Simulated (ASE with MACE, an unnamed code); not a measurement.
**Site preference of As in place of Si in Σ5 (310)[001] symmetric tilt boundary in Si (44 atoms)**

Aim: make As in place of Si at several sites of Σ5 (310)[001] symmetric tilt boundary in Si (44 atoms), relax each, and compare their energies.

Method: Kohn-Sham DFT, PBE, PAW (set soft_2), plane waves, in the unnamed code.

**1. The structure**

The cell holds 44 atoms: 44 Si. Cell: a = 5.469 Å, b = 8.647 Å, c = 19.220 Å, α = 90.0°, β = 90.0°, γ = 90.0°. It derives from Si. Two grains of Si, one the mirror image of the other in the boundary plane, two boundaries a cell; of 6 trial joints (lateral shifts, openings, close atoms taken out) the lowest after a short relaxation with the MACE-MP-0b2 potential was kept (shift [0.0, 0.5] of the surface cell, opening 0.83 Å, one of each pair under 1.66 Å removed), then its atoms and the cell's length along the normal were relaxed with that potential. Lattice constants are starting values near those of PBE. Regions: lower grain, 24 atoms (24 Si); upper grain, 20 atoms (20 Si).

What the set-up can't give: The cell is under 6 Å thick along one periodic direction, so every atom has periodic images of itself close by, which move with it and show among its neighbours and in g(r).

**2. Single point at the start**

The forces at the start show how far the geometry lies from a minimum of this functional.

The input, input.yaml:

```yaml
crystal:
  lattice:
    - [5.469, 0.0, 0.0]
    - [0.0, 8.64725, 0.0]
    - [0.0, 0.0, 19.2195]
  atoms:
    - { symbol: Si, position: [0.87502, 0.55419, 0.97919] }
    - { symbol: Si, position: [0.87498, 0.05419, 0.97919] }
    - { symbol: Si, position: [0.52187, 0.9116, 0.0253] }
    - { symbol: Si, position: [0.22813, 0.4116, 0.0253] }
    - { symbol: Si, position: [0.02099, 0.19915, 0.07284] }
    - { symbol: Si, position: [0.72901, 0.69915, 0.07284] }
    - { symbol: Si, position: [0.48358, 0.5012, 0.11834] }
    - { symbol: Si, position: [0.26642, 0.0012, 0.11834] }
    - { symbol: Si, position: [0.00062, 0.79999, 0.15996] }
    - { symbol: Si, position: [0.74938, 0.29999, 0.15996] }
    - { symbol: Si, position: [0.50283, 0.10174, 0.20903] }
    - { symbol: Si, position: [0.24717, 0.60174, 0.20903] }
    - { symbol: Si, position: [0.00284, 0.39825, 0.25087] }
    - { symbol: Si, position: [0.74716, 0.89825, 0.25087] }
    - { symbol: Si, position: [0.50061, 0.7, 0.29994] }
    - { symbol: Si, position: [0.24939, 0.2, 0.29994] }
    - { symbol: Si, position: [0.98358, 0.99879, 0.34155] }
    - { symbol: Si, position: [0.76642, 0.49879, 0.34155] }
    - { symbol: Si, position: [0.521, 0.30084, 0.38706] }
    - { symbol: Si, position: [0.229, 0.80084, 0.38706] }
    - { symbol: Si, position: [0.02188, 0.5884, 0.43459] }
    - { symbol: Si, position: [0.72812, 0.0884, 0.43459] }
    - { symbol: Si, position: [0.37501, 0.94582, 0.4807] }
    - { symbol: Si, position: [0.37499, 0.44582, 0.4807] }
    - { symbol: Si, position: [0.52227, 0.41149, 0.93321] }
    - { symbol: Si, position: [0.22773, 0.91149, 0.93321] }
    - { symbol: Si, position: [0.02167, 0.69935, 0.88598] }
    - { symbol: Si, position: [0.72833, 0.19935, 0.88598] }
    - { symbol: Si, position: [0.48417, 0.00115, 0.84053] }
    - { symbol: Si, position: [0.26583, 0.50115, 0.84053] }
    - { symbol: Si, position: [0.00043, 0.29979, 0.79947] }
    - { symbol: Si, position: [0.74957, 0.79979, 0.79947] }
    - { symbol: Si, position: [0.50349, 0.60188, 0.75058] }
    - { symbol: Si, position: [0.24651, 0.10188, 0.75058] }
    - { symbol: Si, position: [0.00349, 0.89812, 0.7093] }
    - { symbol: Si, position: [0.74651, 0.39812, 0.7093] }
    - { symbol: Si, position: [0.50043, 0.20021, 0.66041] }
    - { symbol: Si, position: [0.24957, 0.70021, 0.66041] }
    - { symbol: Si, position: [0.98417, 0.49885, 0.61936] }
    - { symbol: Si, position: [0.76583, 0.99885, 0.61936] }
    - { symbol: Si, position: [0.52167, 0.80065, 0.57391] }
    - { symbol: Si, position: [0.22833, 0.30065, 0.57391] }
    - { symbol: Si, position: [0.02227, 0.08851, 0.52668] }
    - { symbol: Si, position: [0.72773, 0.58851, 0.52668] }
kpoints:
  mp_grid: { grid: [2, 1, 1] }
hamiltonian:
  xc: pbe
scf:
  occupations: { method: fermi_dirac, width: 0.025 }
output:
  forces: true
```

Launch:

```
> dft run input.yaml --threads 4 --pin off --max-ram 8192MiB --backend cpu --events-out ev --progress --plain --runs-dir out
```

Numbers of over 12 decimals in the logs are rounded to 6 here.

The log of the run:

```text
Warning: the atoms were moved onto the symmetric positions of the space group found under crystal.symmetry.tolerance 1.0e-5 (fractional; no operation is sought that the atoms, as they stand in a round, miss by more than twice it, and no atom is moved by as much as it), and the run uses the moved positions. [...]
[...]
Pseudopotentials: kind: paw
Pseudopotential: Si, paw, valence charge 4, recommended cutoff 420 eV (normal), Si.paw
[...]
Crystal: 44 atoms, lattice volume = 908.925 Å³
Basis set: ecut = 420 eV, 17763 PW (Γ), exchange–correlation on 80×120×270 points (8 copies of the dense FFT grid, shifted against one another)
Bands: 132, of which v1, the nominal top of the filled ones, is band 88 counted from 1 (87 counted from 0)
Symmetry: 4 space group operations
Space group: P21/c (ITA 14), of the structure as read, at distance tolerance 9.7e-5 Å
k-points: 2
[...]
Initial density: superposition of atomic densities (neutral atoms: chi_scale 0, normalization atom), corrected by the library's trained network
Initial wavefunctions: pseudopotential atomic-orbital guess
[...]
SCF iter   1: F=—  HF=-27973.023322 eV  |F-HF|=—  |Δ(HF+E_count)|=         —  Δρ=2.09e-3  dr2=5.06e-2  ethr=1.77e-3  ⟨swp⟩=6.5  Hψ=1266  notcnv=0  defer=25
preconditioner: auto → Resta (q_TF=auto, 2.075 Å⁻¹)  ε∞=5.5  [insulator: Δε(μ)=0.847 eV  Ē_g=7.666 eV  σ=0.025 eV  W_gap=1.00  n_scr=130 (ndim 8)  ℏωp=16.3 eV  f_vac=0.000  D(μ)=0.00/eV (n_scr^D=0)  ε∞_Penn≈5.5]
SCF iter   2: F=—  HF=-27973.023396 eV  |F-HF|=—  |Δ(HF+E_count)|=   7.42e-5  Δρ=1.15e-3  dr2=1.45e-2  ethr=2.87e-5  ⟨swp⟩=3.0  Hψ=431  notcnv=0  defer=59
SCF iter   3: F=—  HF=-27973.023461 eV  |F-HF|=—  |Δ(HF+E_count)|=   6.53e-5  Δρ=1.58e-4  dr2=2.79e-4  ethr=8.27e-6  ⟨swp⟩=3.0  Hψ=372  notcnv=0  defer=3
automatic band count: iteration 3 solves 102 bands in place of 132: the levels show a gap, and the empty bands left out lie too high to hold charge; the band table lists the bands solved (type scf.n_extra_bands for more)
SCF iter   4: F=—  HF=-27973.023626 eV  |F-HF|=—  |Δ(HF+E_count)|=   1.65e-4  Δρ=3.83e-5  dr2=2.34e-5  ethr=1.59e-7  ⟨swp⟩=2.0  Hψ=292  notcnv=0  defer=3
SCF iter   5: F=—  HF=-27973.023596 eV  |F-HF|=—  |Δ(HF+E_count)|=   3.02e-5  Δρ=1.17e-5  dr2=1.38e-6  ethr=1.33e-8  ⟨swp⟩=2.0  Hψ=364  notcnv=0  defer=3
SCF iter   6: F=—  HF=-27973.023598 eV  |F-HF|=—  |Δ(HF+E_count)|=   1.55e-6  Δρ=2.60e-6  dr2=1.27e-7  ethr=5.68e-11  ⟨swp⟩=5.0  Hψ=797  notcnv=0
SCF iter   7: F=-27973.023598 eV  HF=-27973.023598 eV  |F-HF|=2.62e-9  |Δ(HF+E_count)|=   6.18e-8  Δρ=4.91e-7  dr2=3.51e-9  ethr=5.68e-11  ⟨swp⟩=4.0  Hψ=667  notcnv=0
SCF 1 converged in 7 iterations: F = -27973.023598 eV  dr2 = 3.51e-9
[...]
SCF converged after 7 iterations
Free energy (F): -27973.023598 eV
Harris-Foulkes:  -27973.023598 eV  (|F-HF|=2.62e-9)
Internal energy: -27973.023598 eV  (E = F + TS)
E sigma→0 (E₀):  -27973.023598 eV
Entropy (-TS):   -0.000000 eV (-0.000 meV/atom)
Fermi energy:    5.979833 eV
--- Per-component energies (eV) ---
[...]
Σ components = -27973.023598   (vs F -27973.023598, Δ=0.00e0)
--- Forces (eV/Å), atoms counted from 1 ---
  atom   1  Si     0.00538295     0.03859618     0.04742773
  atom   2  Si    -0.00538295     0.03859618     0.04742773
  atom   3  Si     0.02297186    -0.03432078    -0.10200204
  atom   4  Si    -0.02297186    -0.03432078    -0.10200204
[...]
atom  44  Si     0.02187069    -0.00706731    -0.15243861
  max |Σ_I F_I| component: 5.55e-17 eV/Å
```

The job ended after 4.2 s (4 threads of Arm Neoverse V2, shared host; peak memory 1.7 GiB).

The program notes that positions were snapped to a detected symmetry.

The r.m.s. force at the start is 0.087 eV/Å.

**3. Relaxation**

With the cell held, the atoms are moved downhill towards a nearby minimum.

The input, input.yaml:

```yaml
crystal:
  lattice:
    - [5.469, 0.0, 0.0]
    - [0.0, 8.64725, 0.0]
    - [0.0, 0.0, 19.2195]
  atoms:
    [... the 44 atom lines of step 2 ...]
kpoints:
  mp_grid: { grid: [2, 1, 1] }
hamiltonian:
  xc: pbe
scf:
  occupations: { method: fermi_dirac, width: 0.025 }
output:
  forces: true
relax:
  f_tol: 0.05
  max_steps: 150
```

The log of the run:

```text
[...]
Crystal: 44 atoms, lattice volume = 908.925 Å³
Basis set: ecut = 420 eV, 17763 PW (Γ), exchange–correlation on 80×120×270 points (8 copies of the dense FFT grid, shifted against one another)
Bands: 132, of which v1, the nominal top of the filled ones, is band 88 counted from 1 (87 counted from 0)
Symmetry: 4 space group operations
[...]
k-points: 2
[...]
SCF iter   1: F=—  HF=-27973.023321 eV  |F-HF|=—  |Δ(HF+E_count)|=         —  Δρ=2.09e-3  dr2=5.06e-2  ethr=1.77e-3  ⟨swp⟩=6.5  Hψ=1266  notcnv=0  defer=25
[...]
SCF iter   6: F=-27973.023598 eV  HF=-27973.023598 eV  |F-HF|=3.28e-8  |Δ(HF+E_count)|=   1.82e-6  Δρ=3.59e-6  dr2=2.03e-7  ethr=9.96e-10  ⟨swp⟩=1.0  Hψ=636  notcnv=0
SCF 1 converged in 6 iterations: F = -27973.023598 eV  dr2 = 2.03e-7
[...]
relax step   1: F+E_penalty+E_count = -27973.02359770 eV  Δ(F+E_penalty+E_count) = +0.000e0 eV  max|allowed force component| = 1.598e-1 eV/Å  Δτ_max = 0.0000 Å  (6 SCF iters, dr2 threshold 6.25e-5 eV, accepted)
[...]
iter 1 solved again at ethr=2.42e-5 eV; its pass at ethr=3.10e-3 eV (dr2=4.27e-2 eV) is discarded
[...]
SCF iter   6: F=-27973.093740 eV  HF=-27973.093740 eV  |F-HF|=1.80e-8  |Δ(HF+E_count)|=   4.99e-7  Δρ=1.12e-6  dr2=2.26e-8  ethr=5.68e-11  ⟨swp⟩=4.0  Hψ=800  notcnv=0
SCF 2 converged in 6 iterations: F = -27973.093740 eV  dr2 = 2.26e-8
[...]
relax step   2: F+E_penalty+E_count = -27973.09374043 eV  Δ(F+E_penalty+E_count) = -7.014e-2 eV  max|allowed force component| = 4.974e-2 eV/Å  Δτ_max = 0.0388 Å  (6 SCF iters, accepted)
SCF converged after 6 iterations
Free energy (F): -27973.093740 eV
[...]
Internal energy: -27973.093740 eV  (E = F + TS)
E sigma→0 (E₀):  -27973.093740 eV
Entropy (-TS):   -0.000000 eV (-0.000 meV/atom)
Fermi energy:    6.016123 eV
[...]
--- Forces (eV/Å), atoms counted from 1 ---
  atom   1  Si    -0.00504466    -0.02530407     0.00279311
  atom   2  Si     0.00504466    -0.02530407     0.00279311
  atom   3  Si     0.02758292     0.03312122    -0.03991980
  atom   4  Si    -0.02758292     0.03312122    -0.03991980
  atom   5  Si    -0.01950240    -0.03496895    -0.00012177
  atom   6  Si     0.01950240    -0.03496895    -0.00012177
  atom   7  Si     0.00689785     0.00859282    -0.00132439
  atom   8  Si    -0.00689785     0.00859282    -0.00132439
  atom   9  Si     0.02513998     0.00998789    -0.01359133
  atom  10  Si    -0.02513998     0.00998789    -0.01359133
  atom  11  Si     0.03298124    -0.04377541     0.02842516
  atom  12  Si    -0.03298124    -0.04377541     0.02842516
  atom  13  Si     0.03298124     0.04377541    -0.02842516
  atom  14  Si    -0.03298124     0.04377541    -0.02842516
[...]
atom  43  Si     0.02601820    -0.03953133    -0.03609497
  atom  44  Si    -0.02601820    -0.03953133    -0.03609497
  max |Σ_I F_I| component: 2.08e-17 eV/Å
--- Relaxed structure (2 steps of the walk, 2 accepted, 0 SCFs on fresh bases) ---
  F+E_penalty+E_count = -27973.09374043 eV   max|allowed force component| = 4.974e-2 eV/Å
  atoms:
    - { symbol: Si, position: [0.874966, 0.551655, 0.980007] }
    - { symbol: Si, position: [0.875034, 0.051655, 0.980007] }
    - { symbol: Si, position: [0.523244, 0.908150, 0.025623] }
    - { symbol: Si, position: [0.226756, 0.408150, 0.025623] }
[...]
- { symbol: Si, position: [0.727034, 0.591720, 0.525522] }
```

It took 7.4 s on 4 threads; peak memory 1.7 GiB; 29 s of CPU time.

The relaxation converged after 2 steps, 0.0701 eV below its start, with a largest force component of 0.050 eV/Å.

(Part 1 of 3 ends here.)

[Logs are printed without paths, hosts, clocks, repeated set-up lines and the standing remarks that a program may print on its own settings, such as how far it seeks lower states.]

[Hosts, paths, dates, database ids (printed as entryN), source tags and the programs' standing remarks are cut or masked in the printed files.]
